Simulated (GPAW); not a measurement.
Records of electronic-structure calculations.

## Geometry or basis: what sets the conductance of an In chain with one Pd atom in line

The cell holds 13 atoms: 12 In and 1 Pd. Its edges and angles: a = 9.000 Å, b = 9.000 Å, c = 37.824 Å, α = 90.0°, β = 90.0°, γ = 90.0°. Regions: left lead, 6 atoms (6 In); channel, 1 atom (1 Pd); right lead, 6 atoms (6 In). Vacuum lies along a and b. The structure is stacked along c, and the current runs across the ab planes.

* method: GPAW LCAO, PAW setups; Landauer transmission from Green's functions with principal layers (ASE), zero bias (and 2 further levels or steps)
* program: GPAW 26.7.0
* settings of one run: DZP basis, PBE, grid spacing 0.2 Å, smearing width 0.1 eV, energies (-2, 2, 0.025) eV, broadening 0.0001 eV, 1×1×2 SCF mesh, 13 k-points along the leads, period 8.85 Å, temperature 300 K, bias (0.1, 0.2, 0.5, 1, 1.5, 2) V
* cost: 6 runs, 12 min in all on 1 thread of Arm Neoverse V1, shared host (the runs of this entry)
* notes: The leads kept an estimated spacing and the cell its length, so the junction may be under some tension or compression. The geometry comes from the orbital basis, which tends to overbind, and kept the symmetry of the start, so a structure of lower symmetry may lie lower. The run had no spin polarisation, so a magnetic state, which chains and small molecules with open shells often have, wasn’t tested. Spin-orbit coupling is left out, which matters for the heavy atoms here. The currents use the zero-bias T(E) throughout, which holds only while the bias is small against the distance to the nearest feature.
* conductance: 1.23 G₀
* transmission at the Fermi level, mean of the spins: 1.25

In the dzp basis the junction conducts 1.23 G₀ at 300 K, with T = 1.25 a spin at the Fermi level; the sz basis reaches that conductance within 10 %. Relaxation moved atoms by up to 0.10 Å and took the conductance from 1.16 to 1.23 G₀, as a ratio a larger change than the step from dzp to the minimal basis.

[Hosts, paths, dates, database ids (printed as entryN), source tags and the programs' standing remarks are cut or masked in the printed files.]
